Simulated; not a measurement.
# Simulated STM of Pt(110)-(3x1)-Tl surface alloy, part 2 of 2

Wanted: filled- and empty-state images of Pt(110)-(3x1)-Tl surface alloy.

Plane-wave DFT, LDA, built-in PAW (the session's first sound run).

So far, work function, upper face (eV): step 2 (relaxation) 5.08.

## Step 3: Images and spectra (continued)

Band density in the cb plane at fractional x = 0.000, with atoms of Pt and Tl within 0.2 Å of it.

Values in Å⁻³, 12 rows by 16 columns, each cell a mean:
```
0.0 0.2 0.7 0.3 0.3 0.5 0.1 0.7 0.4 0.0 0.0 0.0 0.0 0.0 0.0 0.0
0.0 0.0 0.1 0.0 0.0 0.1 0.0 0.1 0.1 0.0 0.0 0.0 0.0 0.0 0.0 0.0
0.0 0.1 0.3 0.1 0.1 0.2 0.0 0.0 0.0 0.0 0.0 0.0 0.0 0.0 0.0 0.0
0.0 0.3 1.1 0.5 0.3 0.7 0.2 0.0 0.0 0.0 0.0 0.0 0.0 0.0 0.0 0.0
0.0 0.3 0.9 0.4 0.2 0.6 0.2 0.0 0.0 0.0 0.0 0.0 0.0 0.0 0.0 0.0
0.0 0.1 0.1 0.0 0.0 0.1 0.0 0.0 0.0 0.0 0.0 0.0 0.0 0.0 0.0 0.0
0.0 0.1 0.2 0.1 0.1 0.2 0.0 0.2 0.2 0.0 0.0 0.0 0.0 0.0 0.0 0.0
0.0 0.2 0.9 0.3 0.3 0.6 0.1 0.8 0.5 0.0 0.0 0.0 0.0 0.0 0.0 0.0
0.0 0.2 0.7 0.3 0.3 0.5 0.1 0.5 0.5 0.0 0.0 0.0 0.0 0.0 0.0 0.0
0.0 0.0 0.1 0.0 0.0 0.1 0.0 0.1 0.1 0.0 0.0 0.0 0.0 0.0 0.0 0.0
0.0 0.1 0.2 0.1 0.1 0.2 0.0 0.2 0.2 0.0 0.0 0.0 0.0 0.0 0.0 0.0
0.0 0.2 0.9 0.4 0.3 0.6 0.1 0.7 0.6 0.0 0.0 0.0 0.0 0.0 0.0 0.0
```
Columns run along c (16.0 Å, from fractional 0.27 to 0.96 of the cell), rows up along b (8.3 Å). Atoms in or near the plane, at fractional coordinates: Pt at (0.37, 0.00), Pt at (0.37, 0.33), Pt at (0.37, 0.67), Pt at (0.49, 0.00), Pt at (0.49, 0.33), Pt at (0.49, 0.67), Pt at (0.60, 0.00), Pt at (0.60, 0.34), Tl at (0.63, 0.67).

By hand: a state at energy E under a flat barrier decays with κ = 0.512 √(barrier in eV) Å⁻¹. For the window at +0.2 V the mean barrier is 5.09 − (+0.10) = 4.99 eV, so κ = 1.14 Å⁻¹ for states at the zone centre; the fit gives 1.23 Å⁻¹. It is larger, as for states with momentum along the surface, which decay faster.

Over the biases and setpoints the corrugation runs from 0.24 to 1.3 Å.

## Step 4: The same run with other settings

A run with a changed input: it repeats the earlier run that gave the images with kpoints.mp_grid.grid from [16, 8, 1] to [4, 2, 1]; its output block differs too.

input.yaml

```yaml
crystal:
  lattice:
    - [3.92, 0.0, 0.0]
    - [0.0, 8.3155757468, 0.0]
    - [0.0, 0.0, 22.9877171645]
  atoms:
    - { symbol: Pt, position: [0.0, 1.7e-09, 0.3697626841] }
    - { symbol: Pt, position: [0.0, 0.3333333317, 0.3697626841] }
    - { symbol: Pt, position: [0.0, 0.6666666667, 0.3697626841] }
    - { symbol: Pt, position: [0.5, 0.1666666667, 0.4300526764] }
    - { symbol: Pt, position: [0.5, 0.5000000017, 0.4300526764] }
    - { symbol: Pt, position: [0.5, 0.8333333317, 0.4300526764] }
    - { symbol: Pt, position: [0.0, 0.0007538682, 0.4861432223] }
    - { symbol: Pt, position: [0.0, 0.3325794651, 0.4861432223] }
    - { symbol: Pt, position: [0.0, 0.6666666667, 0.4915772517] }
    - { symbol: Pt, position: [0.5, 0.1666666667, 0.5525651223] }
    - { symbol: Pt, position: [0.5, 0.503180632, 0.5515804801] }
    - { symbol: Pt, position: [0.5, 0.8301527013, 0.5515804801] }
    - { symbol: Pt, position: [0.0, -0.0020107682, 0.6008016664] }
    - { symbol: Pt, position: [0.0, 0.3353441015, 0.6008016664] }
    - { symbol: Tl, position: [0.0, 0.6666666667, 0.6263466873] }
kpoints:
  mp_grid: { grid: [4, 2, 1] }
hamiltonian:
  xc: lda
scf:
  occupations: { method: fermi_dirac, width: 0.05 }
  convergence: { dr2_threshold: 1.0e-09 }
  n_extra_bands: 30
efield:
  axis: 3
  dipole_correction: true
  ramp_position: 0.97
  ramp_width: 0.06
output:
  band_densities: [{ e_range: [-0.7, 0] }, { e_range: [0, 0.7] }]
  write_potential: true
  write_density: true
  volumetric_format: npy
```

The run is started by

```bash
$ dft run input.yaml --threads 4 --pin off --max-ram 6144MiB --backend cpu --events-out ev --progress --plain --runs-dir out
```

Elapsed: 19 s, on 4 threads of AMD EPYC 7R13 (Zen 3), shared host; peak memory 2.3 GiB; 71 s of CPU time.

| quantity | this run | earlier run | difference |
| --- | --- | --- | --- |
| work function, upper face (eV) | 5.074 | 5.092 | -0.019 |
| work function, lower face (eV) | 5.613 | 5.677 | -0.064 |
| dipole along the normal (e·Å) | 0.09712 | 0.1052 | -0.0081 |
| decay constant at -0.7 V (Å⁻¹) | 1.250 | 1.247 | 0.0034 |
| corrugation at -0.7 V, setpoint from 2.5 Å (Å) | 1.197 | 1.227 | -0.030 |
| decay constant at +0.7 V (Å⁻¹) | 1.235 | 1.223 | 0.013 |
| corrugation at +0.7 V, setpoint from 2.5 Å (Å) | 0.7623 | 0.6360 | 0.13 |

What moves beyond 0.01 in its unit (for the dipole 0.5 % and 5e-5 e·Å, for corrugations under 0.1 Å a tenth of their size): dipole along the normal (-0.00813 e·Å), corrugation at +0.7 V, setpoint from 2.5 Å (+0.126 Å), work function, lower face (-0.064 eV), corrugation at -0.7 V, setpoint from 2.5 Å (-0.0296 Å) and work function, upper face (-0.0188 eV), among others.

The change shows in the results, which are not taken further.

## Step 5: The same run with other settings: basis.ecutrho_ratio = 4 and basis.xc_grid = 1

Another changed input: it repeats the earlier run that gave the images with basis.ecutrho_ratio to 4 and basis.xc_grid to 1; its output block differs too.

input.yaml, as its differences from that of step 4:

```diff
@@ -22,3 +22,3 @@
 kpoints:
-  mp_grid: { grid: [4, 2, 1] }
+  mp_grid: { grid: [16, 8, 1] }
 hamiltonian:
@@ -39 +39,4 @@
   volumetric_format: npy
+basis:
+  ecutrho_ratio: 4
+  xc_grid: 1
```

Wall time 2.7 min (4 threads); peak memory 4.8 GiB; 11 min of CPU time.

Tip height over the top atom over a1 and a2. Constant current at the density 3.370e-04 e/Å^3, sample bias -0.7 V.

Values in Å, 12 rows by 16 columns, each cell a mean:
```
2.51 2.50 2.47 2.41 2.33 2.25 2.15 2.08 2.06 2.10 2.19 2.28 2.37 2.44 2.48 2.51
2.66 2.64 2.60 2.54 2.46 2.36 2.26 2.17 2.15 2.20 2.30 2.40 2.50 2.57 2.62 2.65
2.86 2.84 2.80 2.74 2.66 2.57 2.46 2.38 2.36 2.41 2.51 2.61 2.70 2.77 2.82 2.85
2.96 2.94 2.91 2.85 2.78 2.69 2.59 2.51 2.49 2.54 2.63 2.72 2.81 2.88 2.93 2.95
2.93 2.92 2.88 2.82 2.74 2.65 2.55 2.47 2.45 2.50 2.59 2.69 2.78 2.85 2.90 2.92
2.78 2.77 2.73 2.67 2.59 2.49 2.38 2.30 2.28 2.33 2.43 2.53 2.62 2.70 2.75 2.78
2.59 2.57 2.54 2.47 2.40 2.30 2.20 2.12 2.10 2.15 2.24 2.34 2.43 2.50 2.55 2.58
2.47 2.46 2.43 2.37 2.30 2.22 2.12 2.05 2.03 2.08 2.16 2.25 2.33 2.40 2.44 2.47
2.36 2.34 2.31 2.26 2.19 2.11 2.01 1.94 1.92 1.96 2.05 2.14 2.22 2.28 2.32 2.35
2.25 2.23 2.20 2.14 2.07 1.98 1.88 1.80 1.78 1.83 1.92 2.01 2.10 2.17 2.21 2.24
2.28 2.27 2.24 2.18 2.11 2.02 1.92 1.85 1.83 1.87 1.97 2.06 2.14 2.21 2.25 2.28
2.40 2.39 2.36 2.31 2.24 2.16 2.06 1.99 1.97 2.02 2.10 2.19 2.27 2.33 2.37 2.40
```
Columns: a1 from 0 to 0.963; rows upwards: a2 from 0 to 0.967.

Tip height over the top atom over a1 and a2. Constant current at the density 2.614e-04 e/Å^3, sample bias +0.7 V.

Ten even steps from '0' (2.14 Å) to '9' (2.76 Å), each cell a mean:
```
777776655443322334455667777
777666554332222223345566677
666655443221100112234455666
766665443210000001234456666
887776544321000012344567778
999887665421100112456678899
999988765432100123456788999
999988765432100123456788999
998887655321000012355678889
877766544321000012344566777
666665443210000001234456666
666655443221111112234455666
777666554332222223345566677
777776655443333334455667777
888777665544333344556677788
887777665544333344556677778
777776655443333334455667777
777766554433333333445566777
777766554433333333445566777
777776655443333334455667777
887777665544333344556677778
888777665544333344556677788
```
Columns: a1 from 0 to 0.963; rows upwards: a2 from 0 to 0.967.

| quantity | this run | earlier run | difference |
| --- | --- | --- | --- |
| work function, upper face (eV) | 5.092 | 5.092 | -4.9e-12 |
| work function, lower face (eV) | 5.677 | 5.677 | 4.8e-12 |
| dipole along the normal (e·Å) | 0.1052 | 0.1052 | 1.7e-12 |
| decay constant at -0.7 V (Å⁻¹) | 1.247 | 1.247 | 7.0e-13 |
| corrugation at -0.7 V, setpoint from 2.5 Å (Å) | 1.227 | 1.227 | 2.9e-13 |
| decay constant at +0.7 V (Å⁻¹) | 1.223 | 1.223 | -1.8e-6 |
| corrugation at +0.7 V, setpoint from 2.5 Å (Å) | 0.6360 | 0.6360 | -4.5e-7 |

Nothing in the table moves by 0.01 in its unit (for the dipole 0.5 % and 5e-5 e·Å).

## Step 6: Summary of results

```json
{
  "work function": "5.09 eV",
  "filled states, sample bias -0.2 V, setpoint the mean density at 2.5 Å": "corrugation 1.3 Å, highest over Tl",
  "filled states, sample bias -0.2 V, setpoint the mean density at 4 Å": "corrugation 0.89 Å, highest over Tl",
  "filled states, sample bias -0.7 V, setpoint the mean density at 2.5 Å": "corrugation 1.2 Å, highest over Tl",
  "filled states, sample bias -0.7 V, setpoint the mean density at 4 Å": "corrugation 0.87 Å, highest over Tl",
  "filled states, sample bias -1.5 V, setpoint the mean density at 2.5 Å": "corrugation 1.1 Å, highest over Tl",
  "filled states, sample bias -1.5 V, setpoint the mean density at 4 Å": "corrugation 0.78 Å, highest over Tl",
  "empty states, sample bias +0.2 V, setpoint the mean density at 2.5 Å": "corrugation 0.56 Å, highest over Tl",
  "empty states, sample bias +0.2 V, setpoint the mean density at 4 Å": "corrugation 0.24 Å, highest over Pt",
  "empty states, sample bias +0.7 V, setpoint the mean density at 2.5 Å": "corrugation 0.64 Å, highest over Tl",
  "empty states, sample bias +0.7 V, setpoint the mean density at 4 Å": "corrugation 0.32 Å, highest 1.3 Å off the nearest upper atom (Pt)",
  "empty states, sample bias +1.5 V, setpoint the mean density at 2.5 Å": "corrugation 1.1 Å, highest over Tl",
  "empty states, sample bias +1.5 V, setpoint the mean density at 4 Å": "corrugation 0.74 Å, highest over Tl"
}
```

**Reading.** The bright spots lie over Tl in the filled states and over Tl or, by bias and height, over Pt or, by bias and height, over a site between the upper atoms in the empty states, with corrugations from 0.24 to 1.3 Å. Between 3 and 5 Å the density falls as exp(−2κz) with κ from 1.11 to 1.27 Å⁻¹, so the current drops by a factor of 9.1 to 13 per ångström. The Tersoff-Hamann model takes an s-wave tip and leaves out forces between tip and sample. Images nearer than 3 Å are at the edge of what it can describe. The in-plane cell was held at the value typed in, not relaxed. Spin-orbit coupling is left out, which matters for the bands of elements this heavy.

[Logs are printed without paths, hosts, clocks, repeated set-up lines and the standing remarks that a program may print on its own settings, such as how far it seeks lower states.]

[Hosts, paths, dates, database ids (printed as entryN), source tags and the programs' standing remarks are cut or masked in the printed files.]
